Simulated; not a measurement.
## Honeycomb SnS monolayer in a perpendicular field

What dipole does a perpendicular field induce in the honeycomb SnS monolayer, and does the gap follow? A positive field points along +c.

Method: plane-wave DFT, PBE-D3(BJ), built-in PAW (set soft_1); PAW set soft_1.

## 1. Set-up

The cell holds 2 atoms: 1 S and 1 Sn. Cell: a = 3.750 Å, b = 3.750 Å, c = 33.960 Å, α = 90.0°, β = 90.0°, γ = 120.0°. Vacuum lies along c.

## 2. Relaxing the slab

The starting cell is a guess, so the in-plane lattice and the atoms are relaxed first, with the slab cut off from its images along the normal.

Contents of input.yaml:

```yaml
crystal:
  lattice:
    - [3.75, 0.0, 0.0]
    - [-1.875, 3.2475952642, 0.0]
    - [0.0, 0.0, 33.9600000013]
  atoms:
    - { symbol: S, position: [0.6666666667, 0.3333333333, 0.4785041225] }
    - { symbol: Sn, position: [0.3333333333, 0.6666666667, 0.5214958775] }
  periodic: [true, true, false]
kpoints:
  mp_grid: { grid: [12, 12, 1] }
hamiltonian:
  xc: pbe
  dispersion: d3bj
  pseudopotentials: { kind: paw, paw: { folder: soft_1 } }
scf:
  occupations: { method: fermi_dirac, width: 0.05 }
  convergence: { dr2_threshold: 1.0e-09 }
relax:
  f_tol: 0.004
  max_steps: 90
  cell: {}
output:
  write_potential: true
  write_density: true
  volumetric_format: npy
```

Run with:

```
dft run input.yaml --threads 2 --pin off --max-ram 3072MiB --backend cpu --events-out ev --progress --plain --runs-dir out
```

Then come: single point, field 0; single point, field 0.1 V/Å; single point, field -0.1 V/Å; response, atoms held. Settings of the main run: cutoff 420 eV, 12×12×1 k-mesh, smearing width 0.02585 eV, 1 layers, stack honeycomb SnS monolayer, PAW set soft 1.

**Question.** What will these runs give for the gap without field; step between the vacuum levels; and equivalent conductor thickness, atoms held?

The induced dipole equals that of a perfect conductor 3.99 Å thick, while the outer atoms lie 1.47 Å apart; an out-of-plane ε follows only once a thickness t is chosen, by 1 − 1/ε = 3.99 Å / t. The two faces differ: the vacuum level above lies 1.12 eV lower than the one below. The gap stays within 0.01 eV of 2.35 eV over the fields run, up to 0.1 V/Å in size.

```
gap without field                          : 2.35 eV
ionisation energy, upper face              : 5.56 eV
electron affinity, upper face              : 3.21 eV
step between the vacuum levels             : -1.12 eV
equivalent conductor thickness, atoms held : 3.99 Å
```

Semilocal functionals give gaps that are too small, and excitons are not included. Spin-orbit coupling is left out, which matters for the bands of elements this heavy.

Wall times in the study that this comes from, which may hold more runs than are used here (PBE-D3(BJ), SnS, 2 atoms, k-mesh 12×12×1, cutoff 420 eV), all on 2 threads of Arm Neoverse V1, shared host:

| run | runs | wall time |
| --- | --- | --- |
| cell relaxation | 1 | 42 s |
| SCF, bands and DOS | 1 | 8.7 s |
| SCF and bands | 2 | 8.1 to 8.6 s each |

[Logs are printed without paths, hosts, clocks, repeated set-up lines and the standing remarks that a program may print on its own settings, such as how far it seeks lower states.]

[Hosts, paths, dates, database ids (printed as entryN), source tags and the programs' standing remarks are cut or masked in the printed files.]

[Maps of the electrostatic potential energy from the program leave out the sawtooth potential of an applied field or a dipole correction, so their vacuum need not be flat; planar profiles and work functions include it.]
